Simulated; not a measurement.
# The 1T-SnSSe bilayer (AA) under a gate

Aim: charge, voltage and capacitance of the 1T-SnSSe bilayer (AA) in a field-effect set-up.

Method: plane-wave DFT, PBE-D3(BJ), built-in PAW.

## Step 1: Starting point

The cell holds 6 atoms: 2 Se, 2 Sn and 2 S. Cell: a = 3.785 Å, b = 3.785 Å, c = 45.246 Å, α = 90.0°, β = 90.0°, γ = 120.0°. Regions: layer 1: 1T-SnSSe, 3 atoms (1 Se, 1 Sn and 1 S); layer 2: 1T-SnSSe, 3 atoms (1 Se, 1 Sn and 1 S). Vacuum lies along c.

## Step 2: Relaxation

The starting cell is a guess, so the in-plane lattice and the atoms are relaxed first, with the slab cut off from its images along the normal.

input.yaml reads:

```yaml
crystal:
  lattice:
    - [3.785, 0.0, 0.0]
    - [-1.8925, 3.2779061533, 0.0]
    - [0.0, 0.0, 45.245742039]
  atoms:
    - { symbol: Se, position: [0.6666666667, 0.3333333333, 0.4210340939] }
    - { symbol: Sn, position: [0.0, 0.0, 0.446526964] }
    - { symbol: S, position: [0.3333333333, 0.6666666667, 0.466295171] }
    - { symbol: Se, position: [0.6666666667, 0.3333333333, 0.533704829] }
    - { symbol: Sn, position: [0.0, 0.0, 0.5591976993] }
    - { symbol: S, position: [0.3333333333, 0.6666666667, 0.5789659061] }
  periodic: [true, true, false]
kpoints:
  mp_grid: { grid: [12, 12, 1] }
hamiltonian:
  xc: pbe
  dispersion: d3bj
scf:
  occupations: { method: fermi_dirac, width: 0.05 }
  convergence: { dr2_threshold: 1.0e-09 }
relax:
  f_tol: 0.004
  max_steps: 90
  cell: {}
output:
  write_potential: true
  write_density: true
  volumetric_format: npy
```

Started as:

```
dft run input.yaml --threads 4 --pin off --max-ram 16384MiB --backend cpu --events-out ev --progress --plain --runs-dir out
```

Numbers of over 12 decimals in the logs are rounded to 6 here.

The program printed:

```text
Warning: relax.cell: scf.convergence.dr2_threshold = 1e-9 eV is looser than the 2.04097967491e-10 eV advised for a relaxation that steers and ends on the stress (1e-10 eV for each atom of the cell: 6, times the square of relax.cell.stress_2d_tol = 0.05 N/m over 17.1 Å (the atoms' height at the walk's start and 5 Å past either face), 2.916e-2 GPa, over a crystal's default 0.05). What an SCF threshold leaves in a stress goes as its square root, and in the free energy as the threshold itself, and one threshold admits the most on a small cell: [figures from the program's tests cut] Set scf.convergence.dr2_threshold to 2.04097967491e-10 eV or tighter. [rest of the remark cut]
Engine: dft, aarch64-unknown-linux-gnu
Pseudopotentials: kind: paw
Pseudopotential: Se, paw, valence charge 16, recommended cutoff 420 eV (normal), Se.paw
Pseudopotential: Sn, paw, valence charge 14, recommended cutoff 420 eV (normal), Sn.paw
Pseudopotential: S, paw, valence charge 6, recommended cutoff 420 eV (normal), S.paw
Functional definition: PBE
  parameter kappa = 0.804
  parameter beta = 0.066725
  exchange = pbe_x(kappa = kappa, mu = beta*pi^2/3)
  correlation = pbe_c(beta = beta)
Crystal: 6 atoms, lattice volume = 561.358 Å³
Basis set: ecut = 420 eV, 10987 PW (Γ), exchange–correlation on 54×54×640 points (8 copies of the dense FFT grid, shifted against one another)
Bands: 44, of which v1, the nominal top of the filled ones, is band 36 counted from 1 (35 counted from 0)
Symmetry: 6 space group operations
Space group: P3m1 (ITA 156), of the structure as read, at distance tolerance 8.2e-5 Å
k-points: 19 of 144 (time reversal used)
Non-local potential: Se, projectors of the file, l = 0: 2, l = 1: 2, l = 2: 3, l = 3: 1
Non-local potential: Sn, projectors of the file, l = 0: 2, l = 1: 2, l = 2: 2, l = 3: 2
Non-local potential: S, projectors of the file, l = 0: 2, l = 1: 2, l = 2: 2
PAW form: soft (Blöchl's): semilocal exchange-correlation on the pseudo side does not see the compensation charge
PAW one-centre angular grid: Se, 590 points (default); XC on 64 Gauss nodes
PAW one-centre angular grid: Sn, 590 points (default); XC on 64 Gauss nodes
PAW one-centre angular grid: S, 110 points (default); XC on 64 Gauss nodes
Initial density: superposition of atomic densities (neutral atoms: chi_scale 0, normalization atom), corrected by the library's trained network
Initial wavefunctions: pseudopotential atomic-orbital guess
Functional: x = pbe(κ = 0.804, μ = 0.219515), c = pbe(β = 0.066725)
SCF iter   1: F=—  HF=-24789.239286 eV  |F-HF|=—  |Δ(HF+E_count)|=         —  Δρ=2.27e-3  dr2=6.59e-2  ethr=1.77e-3  ⟨swp⟩=16.9  Hψ=5927  notcnv=0  defer=17
preconditioner: auto → Resta (q_TF=auto, 1.937 Å⁻¹)  ε∞=1.5  [insulator: Δε(μ)=0.927 eV  Ē_g=16.733 eV  σ=0.050 eV  W_gap=1.00  n_scr=56 (ndim 8)  ℏωp=11.3 eV  f_vac=0.760  D(μ)=0.00/eV (n_scr^D=0)  ε∞_Penn≈1.5  vacuum switching on, ρ_ref=2.0e-2 e/Å³]
SCF iter   2: F=—  HF=-24789.224902 eV  |F-HF|=—  |Δ(HF+E_count)|=   1.44e-2  Δρ=1.03e-3  dr2=3.47e-2  ethr=9.16e-5  ⟨swp⟩=4.2  Hψ=1953  notcnv=0  defer=52
SCF iter   3: F=—  HF=-24789.221254 eV  |F-HF|=—  |Δ(HF+E_count)|=   3.65e-3  Δρ=5.31e-4  dr2=9.20e-3  ethr=4.82e-5  ⟨swp⟩=3.7  Hψ=1376  notcnv=0  defer=52
SCF iter   4: F=—  HF=-24789.220468 eV  |F-HF|=—  |Δ(HF+E_count)|=   7.86e-4  Δρ=2.79e-4  dr2=1.06e-3  ethr=1.28e-5  ⟨swp⟩=2.4  Hψ=1027  notcnv=0  defer=52
SCF iter   5: F=—  HF=-24789.220760 eV  |F-HF|=—  |Δ(HF+E_count)|=   2.91e-4  Δρ=1.32e-4  dr2=5.73e-4  ethr=1.48e-6  ⟨swp⟩=3.3  Hψ=1508  notcnv=0  defer=52
SCF iter   6: F=—  HF=-24789.220755 eV  |F-HF|=—  |Δ(HF+E_count)|=   4.46e-6  Δρ=5.77e-5  dr2=1.56e-5  ethr=7.96e-7  ⟨swp⟩=2.7  Hψ=1025  notcnv=0  defer=52
SCF iter   7: F=—  HF=-24789.220721 eV  |F-HF|=—  |Δ(HF+E_count)|=   3.42e-5  Δρ=1.98e-5  dr2=1.69e-6  ethr=2.16e-8  ⟨swp⟩=3.5  Hψ=1923  notcnv=0  defer=52
SCF iter   8: F=—  HF=-24789.220777 eV  |F-HF|=—  |Δ(HF+E_count)|=   5.60e-5  Δρ=6.14e-6  dr2=1.71e-7  ethr=2.35e-9  ⟨swp⟩=3.4  Hψ=1800  notcnv=0  defer=52
SCF iter   9: F=—  HF=-24789.220777 eV  |F-HF|=—  |Δ(HF+E_count)|=   1.44e-7  Δρ=1.76e-6  dr2=1.37e-8  ethr=2.38e-10  ⟨swp⟩=3.2  Hψ=1498  notcnv=0  defer=52
SCF iter  10: F=—  HF=-24789.220777 eV  |F-HF|=—  |Δ(HF+E_count)|=   2.83e-8  Δρ=5.16e-7  dr2=1.73e-9  ethr=1.90e-11  ⟨swp⟩=3.5  Hψ=1839  notcnv=0  defer=52
SCF iter  11: F=-24789.220777 eV  HF=-24789.220777 eV  |F-HF|=5.64e-10  |Δ(HF+E_count)|=   6.20e-9  Δρ=1.61e-7  dr2=1.81e-10  ethr=1.39e-12  ⟨swp⟩=12.4  Hψ=6416  notcnv=0
SCF 1 converged in 11 iterations: F = -24789.220777 eV  dr2 = 1.81e-10
  greatest PAW one-centre occupation: 1.000 electrons in one spin orbital (limit 2), on the Se atom at site 3 (counted from 0), in its partial waves of l = 2
relax step   1: F+E_penalty+E_count = -24789.22077714 eV  Δ(F+E_penalty+E_count) = +0.000e0 eV  max|allowed force component| = 5.153e0 eV/Å  Δτ_max = 0.0000 Å  P = +36.476 N/m  Ω = 561.358 Å³  fix = [c, alpha, beta]  reactions: c +0.000 N/m  (11 SCF iters, accepted)
Crystal: 6 atoms, lattice volume = 577.064 Å³
Basis set: ecut = 420 eV, 11215 PW (Γ), exchange–correlation on 54×54×640 points (8 copies of the dense FFT grid, shifted against one another)
Initial density: handed on by an earlier stage of this run
Initial wavefunctions: those handed on with the density
iter 1 solved again at ethr=3.25e-4 eV; its pass at ethr=3.10e-3 eV (dr2=2.34e-1 eV) is discarded
SCF iter   1: F=—  HF=-24792.744329 eV  |F-HF|=—  |Δ(HF+E_count)|=         —  Δρ=5.43e-3  dr2=2.31e-1  ethr=3.25e-4  ⟨swp⟩=4.4  Hψ=5661  notcnv=0
preconditioner: auto → Resta (q_TF=auto, 1.929 Å⁻¹)  ε∞=1.5  [insulator: Δε(μ)=0.818 eV  Ē_g=16.227 eV  σ=0.050 eV  W_gap=1.00  n_scr=56 (ndim 8)  ℏωp=11.1 eV  f_vac=0.754  D(μ)=0.00/eV (n_scr^D=0)  ε∞_Penn≈1.5  vacuum switching on, ρ_ref=1.9e-2 e/Å³]
SCF iter   2: F=—  HF=-24792.695043 eV  |F-HF|=—  |Δ(HF+E_count)|=   4.93e-2  Δρ=2.64e-3  dr2=6.41e-2  ethr=3.21e-4  ⟨swp⟩=5.4  Hψ=1724  notcnv=0
SCF iter   3: F=—  HF=-24792.701364 eV  |F-HF|=—  |Δ(HF+E_count)|=   6.32e-3  Δρ=1.68e-3  dr2=1.32e-1  ethr=8.90e-5  ⟨swp⟩=5.3  Hψ=1932  notcnv=0  defer=17
SCF iter   4: F=—  HF=-24792.687131 eV  |F-HF|=—  |Δ(HF+E_count)|=   1.42e-2  Δρ=1.02e-3  dr2=6.60e-3  ethr=8.90e-5  ⟨swp⟩=4.0  Hψ=1387  notcnv=0  defer=44
SCF iter   5: F=—  HF=-24792.687755 eV  |F-HF|=—  |Δ(HF+E_count)|=   6.24e-4  Δρ=4.08e-4  dr2=4.45e-3  ethr=9.17e-6  ⟨swp⟩=3.7  Hψ=1670  notcnv=0  defer=45
SCF iter   6: F=—  HF=-24792.687304 eV  |F-HF|=—  |Δ(HF+E_count)|=   4.50e-4  Δρ=1.79e-4  dr2=1.76e-4  ethr=6.17e-6  ⟨swp⟩=2.3  Hψ=1096  notcnv=0  defer=43
[...]
relax step   5: F+E_penalty+E_count = -24794.44566579 eV  Δ(F+E_penalty+E_count) = -8.267e-2 eV  max|allowed force component| = 1.159e-1 eV/Å  Δτ_max = 0.1944 Å  P = -0.997 N/m  Ω = 562.348 Å³  energy of the carried Pulay correction = -1.151e-4 eV  fix = [c, alpha, beta]  reactions: c -0.000 N/m  (13 SCF iters, accepted)
relax step   6: F+E_penalty+E_count = -24794.46821793 eV  Δ(F+E_penalty+E_count) = -2.255e-2 eV  max|allowed force component| = 1.269e-1 eV/Å  Δτ_max = 0.1252 Å  P = -0.390 N/m  Ω = 553.617 Å³  energy of the carried Pulay correction = +9.072e-4 eV  fix = [c, alpha, beta]  reactions: c -0.000 N/m  (13 SCF iters, accepted)
relax step   7: F+E_penalty+E_count = -24794.47130724 eV  Δ(F+E_penalty+E_count) = -3.089e-3 eV  max|allowed force component| = 5.166e-2 eV/Å  Δτ_max = 0.0419 Å  P = -0.087 N/m  Ω = 551.822 Å³  energy of the carried Pulay correction = +1.119e-3 eV  fix = [c, alpha, beta]  reactions: c -0.000 N/m  (10 SCF iters, accepted)
relax step   8: F+E_penalty+E_count = -24794.47159406 eV  Δ(F+E_penalty+E_count) = -2.868e-4 eV  max|allowed force component| = 2.701e-3 eV/Å  Δτ_max = 0.0080 Å  P = -0.018 N/m  Ω = 551.473 Å³  energy of the carried Pulay correction = +1.161e-3 eV  fix = [c, alpha, beta]  reactions: c -0.000 N/m  (9 SCF iters, accepted)
relax step   9: F+E_penalty+E_count = -24794.47100326 eV  Δ(F+E_penalty+E_count) = +5.908e-4 eV  max|allowed force component| = 2.584e-3 eV/Å  Δτ_max = 0.0000 Å  P = -0.060 N/m  Ω = 551.473 Å³  fix = [c, alpha, beta]  reactions: c -0.000 N/m  stress off target by 5.97e-2 N/m on what of the cell is left free  SCF on the basis re-selected at this cell (its energy is not comparable with the rows above)  (7 SCF iters)
relax step  10: F+E_penalty+E_count = -24794.47105973 eV  Δ(F+E_penalty+E_count) = -5.647e-5 eV  max|allowed force component| = 2.050e-3 eV/Å  Δτ_max = 0.0035 Å  P = +0.014 N/m  Ω = 550.926 Å³  energy of the carried Pulay correction = +3.437e-5 eV  fix = [c, alpha, beta]  reactions: c +0.000 N/m  (8 SCF iters, accepted)
iter 1 solved again at ethr=4.90e-7 eV; its pass at ethr=3.10e-3 eV (dr2=3.53e-4 eV) is discarded
SCF iter   1: F=—  HF=-24794.470955 eV  |F-HF|=—  |Δ(HF+E_count)|=         —  Δρ=1.24e-6  dr2=8.20e-9  ethr=4.90e-7  ⟨swp⟩=5.4  Hψ=8462  notcnv=0
eigensolver tolerance schedule: the retry pair's looser diagonalisation over-reported the residual by 43011.85 of it (diagonalisation noise at an unbounded share of the residual, at the tolerance the schedule requests for it); recorded, not acted on — ethr = c·dr2/N_el stays at c = 1.0e-1
preconditioner: auto → Resta (q_TF=auto, 1.944 Å⁻¹)  ε∞=1.5  [insulator: Δε(μ)=0.806 eV  Ē_g=15.722 eV  σ=0.050 eV  W_gap=1.00  n_scr=44 (ndim 8)  ℏωp=11.4 eV  f_vac=0.723  D(μ)=0.00/eV (n_scr^D=0)  ε∞_Penn≈1.5  vacuum switching on, ρ_ref=1.8e-2 e/Å³]
SCF iter   2: F=—  HF=-24794.471026 eV  |F-HF|=—  |Δ(HF+E_count)|=   7.07e-5  Δρ=9.35e-7  dr2=8.86e-9  ethr=1.14e-11  ⟨swp⟩=6.7  Hψ=3568  notcnv=0
SCF iter   3: F=—  HF=-24794.471026 eV  |F-HF|=—  |Δ(HF+E_count)|=   1.95e-9  Δρ=5.57e-7  dr2=2.04e-9  ethr=1.14e-11  ⟨swp⟩=2.5  Hψ=1176  notcnv=0
SCF iter   4: F=—  HF=-24794.471026 eV  |F-HF|=—  |Δ(HF+E_count)|=  1.13e-10  Δρ=4.43e-7  dr2=2.04e-9  ethr=2.83e-12  ⟨swp⟩=2.6  Hψ=1260  notcnv=0
SCF iter   5: F=-24794.471026 eV  HF=-24794.471026 eV  |F-HF|=3.71e-10  |Δ(HF+E_count)|=  1.78e-10  Δρ=2.13e-7  dr2=3.53e-10  ethr=1.39e-12  ⟨swp⟩=13.1  Hψ=6685  notcnv=0
SCF 11 converged in 5 iterations: F = -24794.471026 eV  dr2 = 3.53e-10
relax step  11: F+E_penalty+E_count = -24794.47102603 eV  Δ(F+E_penalty+E_count) = +3.370e-5 eV  max|allowed force component| = 2.031e-3 eV/Å  Δτ_max = 0.0000 Å  P = +0.014 N/m  Ω = 550.926 Å³  fix = [c, alpha, beta]  reactions: c +0.000 N/m  stress off target by 1.37e-2 N/m on what of the cell is left free  SCF on the basis re-selected at this cell (its energy is not comparable with the rows above)  (5 SCF iters)
basis re-selected at this cell: Δ(F+E_penalty+E_count) = +3.370e-5 eV, ΔP = +0.000 N/m vs the last step (what re-selecting the basis moved, of the pressure what is left beyond the Pulay correction that the steps carried, after the strain that the cell walked since its last selection, with what the two solves' SCF thresholds leave and, on support functions, any second-order correction that the steps lacked; it is no m [...]
WARN: The input density's exchange-correlation potential varies sharply where the density is thin. Do not read a vacuum level from v_tot or v_xc, or from such a field of the output density. On a cell that repeats whose density bears no net charge and no dipole along the vacuum's axis use v_es (v_loc + v_h of the components); under efield.dipole_correction with no amplitude use v_es + v_field, which holds any external [...]
SCF converged after 5 iterations
Free energy (F): -24794.471026 eV
Harris-Foulkes:  -24794.471026 eV  (|F-HF|=3.71e-10)
Internal energy: -24794.471000 eV  (E = F + TS)
E sigma→0 (E₀):  -24794.471013 eV
Entropy (-TS):   -0.000026 eV (-0.004 meV/atom)
Fermi energy:    -5.679681 eV
--- Per-component energies (eV) ---
  E_band       = -1960.990829
  E_kinetic    = 824.248695
  E_local      = -301449.085651  (includes V_loc(G=0)·N_el)
  E_nonlocal   = -1195.664908
  E_hartree    = 150359.082942
  E_xc         = -1164.029604
  E_vxc        = -559.351449  (∫ρ·V_xc dr)
  E_paw        = -13306.635221  (= ΣΔE_a)
  E_vpaw       = -299.299015  (= ΣTr[D̂ρ^β])
  E_aug_tail   = -0.001197  (compensation charges beyond the density's cutoff)
  E_ewald      = 141139.368611
  E_disp       = -1.754668  (pairwise vdW)
  E_smearing   = -0.000026  (= −TS)
  E_closure    = 0.000000  (closes the sum)
  Σ components = -24794.471026   (vs F -24794.471026, Δ=0.00e0)
--- Forces (eV/Å), atoms counted from 1 ---
  atom   1  Se     0.00000000    -0.00000000     0.00129036
  atom   2  Sn    -0.00000000    -0.00000000    -0.00059864
  atom   3  S      0.00000000     0.00000000    -0.00175582
  atom   4  Se     0.00000000    -0.00000000     0.00203046
  atom   5  Sn     0.00000000    -0.00000000    -0.00007945
  atom   6  S      0.00000000     0.00000000    -0.00088882
  max |Σ_I F_I| component: 1.90e-6 eV/Å
--- 2D stress c σ (N/m, compression-positive) ---
        0.013725      -0.000000       0.000000
       -0.000000       0.013725       0.000000
        0.000000       0.000000       0.000000
  P = ½ c Tr σ = 0.0137 N/m
--- Band table (eV; the first three rows and the last of 19) ---
  k-point 0: bands = [... 32 lower, -6.2699, -6.2699, -6.1100, -6.1100, -4.6849, -3.8950, -2.9636, -2.7034, ... 4 higher]
  k-point 1: bands = [... 32 lower, -6.6877, -6.4482, -6.2915, -6.1137, -4.2637, -3.7582, -2.5365, -2.3101, ... 4 higher]
  k-point 2: bands = [... 32 lower, -7.3171, -6.5587, -6.3779, -6.1608, -3.9983, -3.6891, -2.2065, -1.8396, ... 4 higher]
  k-point 18: bands = [... 32 lower, -7.5820, -7.4187, -6.8576, -6.7313, -4.5385, -3.8736, -1.1364, -1.0320, ... 4 higher]
  the weakly bound empty levels are not read free of the cell's end (no_gap_told)
--- Relaxed structure (9 steps of the walk, 9 accepted, 2 SCFs on fresh bases) ---
  F+E_penalty+E_count = -24794.47102603 eV   max|allowed force component| = 2.031e-3 eV/Å   (the final SCF, on the basis selected at the relaxed cell)
  cell:  # Å, volume = 550.9258 Å³
    - [3.749664, 2.6153776074753305e-18, 0]
    - [-1.874832, 3.247304, 0]
    - [0, 0, 45.245742039]
  atoms:
    - { symbol: Se, position: [0.666667, 0.333333, 0.401050] }
    - { symbol: Sn, position: [-2.1491087647180648e-17, 0, 0.436811] }
    - { symbol: S, position: [0.333333, 0.666667, 0.469115] }
    - { symbol: Se, position: [0.666667, 0.333333, 0.531665] }
    - { symbol: Sn, position: [1.812734072645883e-17, 0, 0.567393] }
    - { symbol: S, position: [0.333333, 0.666667, 0.599692] }
```

Elapsed: 3 min, on 4 threads of Arm Neoverse V1, shared host; peak memory 1.1 GiB.

Relaxation path:

```tsv
step	energy less that of the first step (eV)	largest force component (eV/Å)	volume (Å³)
1	0.0000	5.1528	561.36
2	-3.4664	3.1580	577.06
3	-4.8369	1.3349	574.88
4	-5.1422	0.1990	565.97
5	-5.2249	0.1159	562.35
6	-5.2474	0.1269	553.62
7	-5.2505	0.0517	551.82
8	-5.2508	0.0027	551.47
9*	-5.2502	0.0026	551.47
10	-5.2503	0.0021	550.93
11*	-5.2502	0.0020	550.93
```

Relaxation steps marked * repeat the geometry before them on a plane-wave basis chosen anew for their cell, so energy and pressure can jump there.

The run keeps the 6 symmetry operations that it works with, so distortions that break them were not tested.

```tsv
cell as run	before	after	change
a (Å)	3.785	3.750	-0.9 %
b (Å)	3.785	3.750	-0.9 %
```

The atoms that moved most (Å, along periodic axes as changes of fractional coordinates times the final cell, across vacuum about the mean position):

```tsv
atom	dx	dy	dz	length
S6	0.000	0.000	0.938	0.938
Se1	0.000	0.000	-0.904	0.904
Sn2	0.000	0.000	-0.440	0.440
Sn5	0.000	0.000	0.371	0.371
S3	0.000	0.000	0.128	0.128
Se4	0.000	0.000	-0.092	0.092
```

Final coordinates:

```xyz
6
Lattice="3.7497 0.0000 0.0000 -1.8748 3.2473 0.0000 0.0000 0.0000 45.2457" Properties=species:S:1:pos:R:3
Se    1.8748    1.0824   18.1458
Sn    0.0000    0.0000   19.7638
S     0.0000    2.1649   21.2254
Se    1.8748    1.0824   24.0556
Sn    0.0000    0.0000   25.6721
S     0.0000    2.1649   27.1335
```

The lattice constant a goes from 3.785 to 3.750 Å.

[end of part 1 of 3]

[Logs are printed without paths, hosts, clocks, repeated set-up lines and the standing remarks that a program may print on its own settings, such as how far it seeks lower states.]

[Hosts, paths, dates, database ids (printed as entryN), source tags and the programs' standing remarks are cut or masked in the printed files.]

[Maps of the electrostatic potential energy from the program leave out the sawtooth potential of an applied field or a dipole correction, so their vacuum need not be flat; planar profiles and work functions include it.]
